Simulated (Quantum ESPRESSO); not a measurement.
# Band extrema and thermoelectric coefficients of AlIn3As4 (ordered alloy, x = 0.75, cubic ordering, run in its primitive cell, cell built by hand), part 3 of 7

Wanted: the gap, valleys, effective masses and constant-relaxation-time transport of AlIn3As4 (ordered alloy, x = 0.75, cubic ordering, run in its primitive cell, cell built by hand).

Quantum ESPRESSO 7.5; DFT PBEsol, scalar-relativistic, plane waves, GBRV ultrasoft pseudopotentials.

So far, gap on the ground-state mesh (eV): step 2 (a first look on a coarse mesh) 0.152; step 3 (relaxing the structure) 0.207. The relaxed cell has a = 5.969 Å (conventional setting).

The structure was built from a prototype and need not be the compound's stable phase.

## 4. Ground state

The self-consistent density of the unstrained cell, on which its band runs build.

Input file scf.in:

```
 &control
    calculation='scf',
    prefix='x',
    outdir='./tmp',
    pseudo_dir='./pseudo',
    tprnfor=.true.,
    tstress=.true.,
 /
 &system
    ibrav=0,
    nat=8,
    ntyp=3,
    ecutwfc=40.0,
    ecutrho=240.0,
    occupations='smearing',
    smearing='gaussian',
    degauss=0.002,
 /
 &electrons
    conv_thr=1.0d-12,
    mixing_beta=0.7,
    electron_maxstep=100,
 /
ATOMIC_SPECIES
 In    114.8180  In.upf
 Al     26.9815  Al.upf
 As     74.9216  As.upf
CELL_PARAMETERS angstrom
     5.968711049    0.000000000    0.000000000
     0.000000000    5.968711049    0.000000000
     0.000000000    0.000000000    5.968711049
ATOMIC_POSITIONS crystal
 In     0.000000000   0.000000000   0.500000000
 In     0.000000000   0.500000000   0.000000000
 In     0.500000000   0.000000000   0.000000000
 Al     0.500000000   0.500000000   0.500000000
 As     0.260471011   0.260471011   0.739528989
 As     0.260471011   0.739528989   0.260471011
 As     0.739528989   0.260471011   0.260471011
 As     0.739528989   0.739528989   0.739528989
K_POINTS automatic
 6 6 6 0 0 0
```

Run with:

```bash
$ OMP_NUM_THREADS=1 mpirun -n 4 pw.x -nk 4 -in scf.in > scf.out
```

What it wrote:

```text
[banner, memory and clock lines left out]
Program PWSCF v.7.5

     Message from routine setup:
     using ibrav=0 with symmetry is DISCOURAGED, use correct ibrav instead

     G-vector sticks info

     bravais-lattice index     =            0
     lattice parameter (alat)  =      11.2792  a.u.
     unit-cell volume          =    1434.9549 (a.u.)^3
     number of atoms/cell      =            8
     number of atomic types    =            3
     number of electrons       =        62.00
     number of Kohn-Sham states=           37
     kinetic-energy cutoff     =      40.0000  Ry
     charge density cutoff     =     240.0000  Ry
     scf convergence threshold =      1.0E-12
     mixing beta               =       0.7000
     number of iterations used =            8  plain     mixing
     Exchange-correlation= SLA  PW   PSX  PSC
                           (   1   4  10   8   0   0   0)

     celldm(1)=  11.279229  celldm(2)=   0.000000  celldm(3)=   0.000000
     celldm(4)=   0.000000  celldm(5)=   0.000000  celldm(6)=   0.000000

     crystal axes: (cart. coord. in units of alat)
               a(1) = (   1.000000   0.000000   0.000000 )
               a(2) = (   0.000000   1.000000   0.000000 )
               a(3) = (   0.000000   0.000000   1.000000 )

     reciprocal axes: (cart. coord. in units 2 pi/alat)
               b(1) = (  1.000000  0.000000  0.000000 )
               b(2) = (  0.000000  1.000000  0.000000 )
               b(3) = (  0.000000  0.000000  1.000000 )

     PseudoPot. # 1 for In read from file:
     ./pseudo/In.upf
     Pseudo is Ultrasoft + core correction, Zval = 13.0
     Using radial grid of  889 points,  6 beta functions with:
                l(1) =   0
                l(2) =   0
                l(3) =   1
                l(4) =   1
                l(5) =   2
                l(6) =   2
     Q(r) pseudized with  6 coefficients,  rinner =    1.400   1.400   1.400
                                                       1.400   1.400

     PseudoPot. # 2 for Al read from file:
     ./pseudo/Al.upf
     Pseudo is Ultrasoft + core correction, Zval =  3.0
     Using radial grid of  893 points,  3 beta functions with:
                l(1) =   0
                l(2) =   1
                l(3) =   2
     Q(r) pseudized with  8 coefficients,  rinner =    0.900   0.900   0.900
                                                       0.900   0.900

     PseudoPot. # 3 for As read from file:
     ./pseudo/As.upf
     Pseudo is Ultrasoft + core correction, Zval =  5.0
     Using radial grid of  875 points,  6 beta functions with:
                l(1) =   0
                l(2) =   0
                l(3) =   1
                l(4) =   1
                l(5) =   2
                l(6) =   2
     Q(r) pseudized with  8 coefficients,  rinner =    1.300   1.300   1.300
                                                       1.300   1.300

     atomic species   valence    mass     pseudopotential
     In               13.00   114.81800     In( 1.00)
     Al                3.00    26.98150     Al( 1.00)
     As                5.00    74.92160     As( 1.00)

     24 Sym. Ops. (no inversion) found

   Cartesian axes

     site n.     atom                  positions (alat units)
         1        In     tau(   1) = (   0.0000000   0.0000000   0.5000000  )
         2        In     tau(   2) = (   0.0000000   0.5000000   0.0000000  )
         3        In     tau(   3) = (   0.5000000   0.0000000   0.0000000  )
         4        Al     tau(   4) = (   0.5000000   0.5000000   0.5000000  )
         5        As     tau(   5) = (   0.2604710   0.2604710   0.7395290  )
         6        As     tau(   6) = (   0.2604710   0.7395290   0.2604710  )
         7        As     tau(   7) = (   0.7395290   0.2604710   0.2604710  )
         8        As     tau(   8) = (   0.7395290   0.7395290   0.7395290  )

     number of k points=    20  Gaussian smearing, width (Ry)=  0.0020
                       cart. coord. in units 2pi/alat
        k(    1) = (   0.0000000   0.0000000   0.0000000), wk =   0.0092593
        k(    2) = (   0.0000000   0.0000000   0.1666667), wk =   0.0555556
        k(    3) = (   0.0000000   0.0000000   0.3333333), wk =   0.0555556
        k(    4) = (   0.0000000   0.0000000  -0.5000000), wk =   0.0277778
        k(    5) = (   0.0000000   0.1666667   0.1666667), wk =   0.1111111
        k(    6) = (   0.0000000   0.1666667   0.3333333), wk =   0.2222222
        k(    7) = (   0.0000000   0.1666667  -0.5000000), wk =   0.1111111
        k(    8) = (   0.0000000   0.3333333   0.3333333), wk =   0.1111111
        k(    9) = (   0.0000000   0.3333333  -0.5000000), wk =   0.1111111
        k(   10) = (   0.0000000  -0.5000000  -0.5000000), wk =   0.0277778
        k(   11) = (   0.1666667   0.1666667   0.1666667), wk =   0.0740741
        k(   12) = (   0.1666667   0.1666667   0.3333333), wk =   0.2222222
        k(   13) = (   0.1666667   0.1666667  -0.5000000), wk =   0.1111111
        k(   14) = (   0.1666667   0.3333333   0.3333333), wk =   0.2222222
        k(   15) = (   0.1666667   0.3333333  -0.5000000), wk =   0.2222222
        k(   16) = (   0.1666667  -0.5000000  -0.5000000), wk =   0.0555556
        k(   17) = (   0.3333333   0.3333333   0.3333333), wk =   0.0740741
        k(   18) = (   0.3333333   0.3333333  -0.5000000), wk =   0.1111111
        k(   19) = (   0.3333333  -0.5000000  -0.5000000), wk =   0.0555556
        k(   20) = (  -0.5000000  -0.5000000  -0.5000000), wk =   0.0092593

     Dense  grid:    90087 G-vectors     FFT dimensions: (  60,  60,  60)

     Smooth grid:    49029 G-vectors     FFT dimensions: (  45,  45,  45)

     Initial potential from superposition of free atoms

     starting charge      57.4967, renormalised to      62.0000
     Starting wfcs are   47 randomized atomic wfcs

     per-process dynamical memory:    87.4 Mb

     Self-consistent Calculation

     iteration #  1     ecut=    40.00 Ry     beta= 0.70
     Davidson diagonalization with overlap
     ethr =  1.00E-02,  avg # of iterations =  3.2

     total energy              =    -563.69388281 Ry
     estimated scf accuracy    <       5.32023827 Ry

     iteration #  2     ecut=    40.00 Ry     beta= 0.70
     Davidson diagonalization with overlap
     ethr =  8.58E-03,  avg # of iterations =  2.0

     total energy              =    -565.65914607 Ry
     estimated scf accuracy    <       3.02810139 Ry

     iteration #  3     ecut=    40.00 Ry     beta= 0.70
     Davidson diagonalization with overlap
     ethr =  4.88E-03,  avg # of iterations =  2.0

[...]
total energy              =    -566.29285369 Ry
     estimated scf accuracy    <       0.00002453 Ry

     iteration #  7     ecut=    40.00 Ry     beta= 0.70
     Davidson diagonalization with overlap
     ethr =  3.96E-08,  avg # of iterations =  4.0

     total energy              =    -566.29286284 Ry
     estimated scf accuracy    <       0.00000053 Ry

     iteration #  8     ecut=    40.00 Ry     beta= 0.70
     Davidson diagonalization with overlap
     ethr =  8.48E-10,  avg # of iterations =  8.0

     total energy              =    -566.29286421 Ry
     estimated scf accuracy    <       0.00000004 Ry

     iteration #  9     ecut=    40.00 Ry     beta= 0.70
     Davidson diagonalization with overlap
     ethr =  6.81E-11,  avg # of iterations =  4.1

     total energy              =    -566.29286422 Ry
     estimated scf accuracy    <          1.6E-09 Ry

     iteration # 10     ecut=    40.00 Ry     beta= 0.70
     Davidson diagonalization with overlap
     ethr =  2.63E-12,  avg # of iterations =  5.0

     total energy              =    -566.29286423 Ry
     estimated scf accuracy    <          8.8E-10 Ry

     iteration # 11     ecut=    40.00 Ry     beta= 0.70
     Davidson diagonalization with overlap
     ethr =  1.41E-12,  avg # of iterations =  2.1

     total energy              =    -566.29286423 Ry
     estimated scf accuracy    <          2.8E-11 Ry

     iteration # 12     ecut=    40.00 Ry     beta= 0.70
     Davidson diagonalization with overlap
     ethr =  1.00E-13,  avg # of iterations =  3.0

     total energy              =    -566.29286423 Ry
     estimated scf accuracy    <          2.1E-12 Ry

     iteration # 13     ecut=    40.00 Ry     beta= 0.70
     Davidson diagonalization with overlap
     ethr =  1.00E-13,  avg # of iterations =  1.0

     End of self-consistent calculation

          k = 0.0000 0.0000 0.0000 (  6043 PWs)   bands (ev):

    -8.3237  -8.3237  -8.3237  -8.1606  -8.1606  -8.1606  -8.1168  -8.1041
    -8.1041  -8.1041  -8.0805  -8.0805  -8.0623  -8.0623  -8.0292  -5.8005
    -3.8157  -3.8157  -3.8157   0.2960   0.2960   0.3102   3.6546   3.6546
     3.6546   3.8531   3.8531   3.8531   5.9919   5.9919   5.9919   6.1991
     7.5606   7.5606   7.5606   7.7660   7.7661

          k = 0.0000 0.0000 0.1667 (  6131 PWs)   bands (ev):

    -8.3199  -8.3199  -8.3179  -8.1710  -8.1600  -8.1600  -8.1136  -8.1113
    -8.1113  -8.1051  -8.0802  -8.0770  -8.0653  -8.0623  -8.0320  -5.7056
    -4.0260  -3.8038  -3.8038   0.3382   0.3431   0.6148   3.4917   3.5441
     3.5441   3.6072   3.8896   3.8896   4.8506   5.7806   5.7806   7.2764
     7.6844   7.9648   7.9648   8.0158   8.2560

          k = 0.0000 0.0000 0.3333 (  6127 PWs)   bands (ev):

    -8.3108  -8.3108  -8.3030  -8.1942  -8.1563  -8.1563  -8.1282  -8.1282
    -8.1061  -8.1051  -8.0796  -8.0718  -8.0685  -8.0619  -8.0389  -5.4314
    -4.4987  -3.7797  -3.7797   0.4100   0.4487   1.3866   3.1732   3.1821
     3.2714   3.2714   3.6852   4.1653   4.1653   5.2602   5.2602   7.8059
     8.3240   8.6544   8.9999   9.0521   9.0522

          k = 0.0000 0.0000-0.5000 (  6126 PWs)   bands (ev):

    -8.3059  -8.3059  -8.2927  -8.2082  -8.1486  -8.1486  -8.1427  -8.1427
    -8.1066  -8.0988  -8.0808  -8.0759  -8.0641  -8.0600  -8.0446  -5.0279
    -4.9896  -3.7675  -3.7675   0.4492   0.5090   2.1783   2.6610   2.9874
     3.1485   3.1485   3.1532   4.5059   4.5059   4.8123   4.8123   8.1743
     8.3707   8.7456   9.0974  10.2252  10.2252

          k = 0.0000 0.1667 0.1667 (  6124 PWs)   bands (ev):

[...]
7.8359   8.0093   8.0990   8.3544   8.8029

          k = 0.0000 0.1667 0.3333 (  6140 PWs)   bands (ev):

[...]
8.4066   8.4197   8.8836   9.1732   9.4511

          k = 0.0000 0.1667-0.5000 (  6142 PWs)   bands (ev):

[...]
8.7864   9.0074   9.0536   9.6602   9.7676

          k = 0.0000 0.3333 0.3333 (  6138 PWs)   bands (ev):

[...]
8.5251   9.2883   9.3574   9.6138   9.7866

          k = 0.0000 0.3333-0.5000 (  6132 PWs)   bands (ev):

[...]
8.9859   9.1600   9.1662   9.7074  10.1442

          k = 0.0000-0.5000-0.5000 (  6152 PWs)   bands (ev):

[...]
8.8450   8.9331   8.9331  10.6750  10.9978

          k = 0.1667 0.1667 0.1667 (  6148 PWs)   bands (ev):

[...]
7.9164   7.9164   8.0936   9.1810   9.1810

          k = 0.1667 0.1667 0.3333 (  6130 PWs)   bands (ev):

[...]
8.2763   8.4940   8.6494   9.5713   9.9278

          k = 0.1667 0.1667-0.5000 (  6140 PWs)   bands (ev):

[...]
8.6351   9.3555   9.4229   9.5704   9.7993

          k = 0.1667 0.3333 0.3333 (  6113 PWs)   bands (ev):

[...]
8.3544   8.6577   8.8731  10.0802  10.2705

          k = 0.1667 0.3333-0.5000 (  6130 PWs)   bands (ev):

[...]
8.4529   8.8343   8.9726   9.9868  10.1672

          k = 0.1667-0.5000-0.5000 (  6104 PWs)   bands (ev):

[...]
8.5598   8.5598   8.6129  10.1056  10.5798

          k = 0.3333 0.3333 0.3333 (  6115 PWs)   bands (ev):

[...]
8.2483   8.2483   8.5528  10.1529  10.2830

          k = 0.3333 0.3333-0.5000 (  6120 PWs)   bands (ev):

[...]
7.8026   8.2147   8.4053  10.0324  10.1320

          k = 0.3333-0.5000-0.5000 (  6080 PWs)   bands (ev):

    -8.3299  -8.2626  -8.2610  -8.2610  -8.1554  -8.1554  -8.1544  -8.1458
    -8.1455  -8.0783  -8.0782  -8.0782  -8.0490  -8.0484  -8.0484  -4.4040
    -4.4040  -4.3998  -4.2819   0.4030   0.4210   0.4210   0.7076   4.3299
     4.4625   4.4625   4.7589   4.9754   4.9754   5.1400   5.3576   7.5450
     7.6634   7.6634   7.8666  10.1175  10.5617

          k =-0.5000-0.5000-0.5000 (  6152 PWs)   bands (ev):

    -8.3338  -8.2619  -8.2619  -8.2619  -8.1572  -8.1572  -8.1572  -8.1461
    -8.1461  -8.0780  -8.0780  -8.0780  -8.0467  -8.0467  -8.0467  -4.3837
    -4.3837  -4.3837  -4.2516   0.2588   0.2588   0.2588   0.5306   4.8077
     4.8077   4.8077   5.2380   5.2380   5.2380   5.2990   5.2990   7.0584
     7.0584   7.0584   7.4009  10.3012  10.3012

     the Fermi energy is     6.0974 ev

!    total energy              =    -566.29286423 Ry
     estimated scf accuracy    <          8.0E-14 Ry
     smearing contrib. (-TS)   =      -0.00000000 Ry
     internal energy E=F+TS    =    -566.29286423 Ry

     The total energy is F=E-TS. E is the sum of the following terms:
     one-electron contribution =    -192.89969553 Ry
     hartree contribution      =     135.52434168 Ry
     xc contribution           =    -241.61456492 Ry
     ewald contribution        =    -267.30294546 Ry

     convergence has been achieved in  13 iterations

     Forces acting on atoms (cartesian axes, Ry/au):

     atom    1 type  1   force =     0.00000000    0.00000000    0.00000000
     atom    2 type  1   force =     0.00000000    0.00000000    0.00000000
     atom    3 type  1   force =     0.00000000    0.00000000    0.00000000
     atom    4 type  2   force =     0.00000000    0.00000000    0.00000000
     atom    5 type  3   force =     0.00001059    0.00001059   -0.00001059
     atom    6 type  3   force =     0.00001059   -0.00001059    0.00001059
     atom    7 type  3   force =    -0.00001059    0.00001059    0.00001059
     atom    8 type  3   force =    -0.00001059   -0.00001059   -0.00001059

     Total force =     0.000037     Total SCF correction =     0.000000

     Computing stress (Cartesian axis) and pressure

          total   stress  (Ry/bohr**3)                   (kbar)     P=       -0.09
  -0.00000064   0.00000000   0.00000000           -0.09        0.00        0.00
   0.00000000  -0.00000064   0.00000000            0.00       -0.09        0.00
   0.00000000   0.00000000  -0.00000064            0.00        0.00       -0.09

     XML data file, charge density, pseudopotentials, collected wavefunctions
```

Wall time 49 s (4 MPI ranks of Arm Neoverse V1, shared host); peak memory 0.21 GiB; 3.2 min of CPU time.

The run ends at a pressure of -0.01 GPa, with forces up to 4.7e-4 eV/Å.

[end of part 3 of 7]

[Launcher and loader lines and one remark on files are left out of these logs.]

[Logs are printed without paths, hosts, clocks, repeated set-up lines and the standing remarks that a program may print on its own settings, such as how far it seeks lower states.]

[Hosts, paths, dates, database ids (printed as entryN), source tags and the programs' standing remarks are cut or masked in the printed files.]
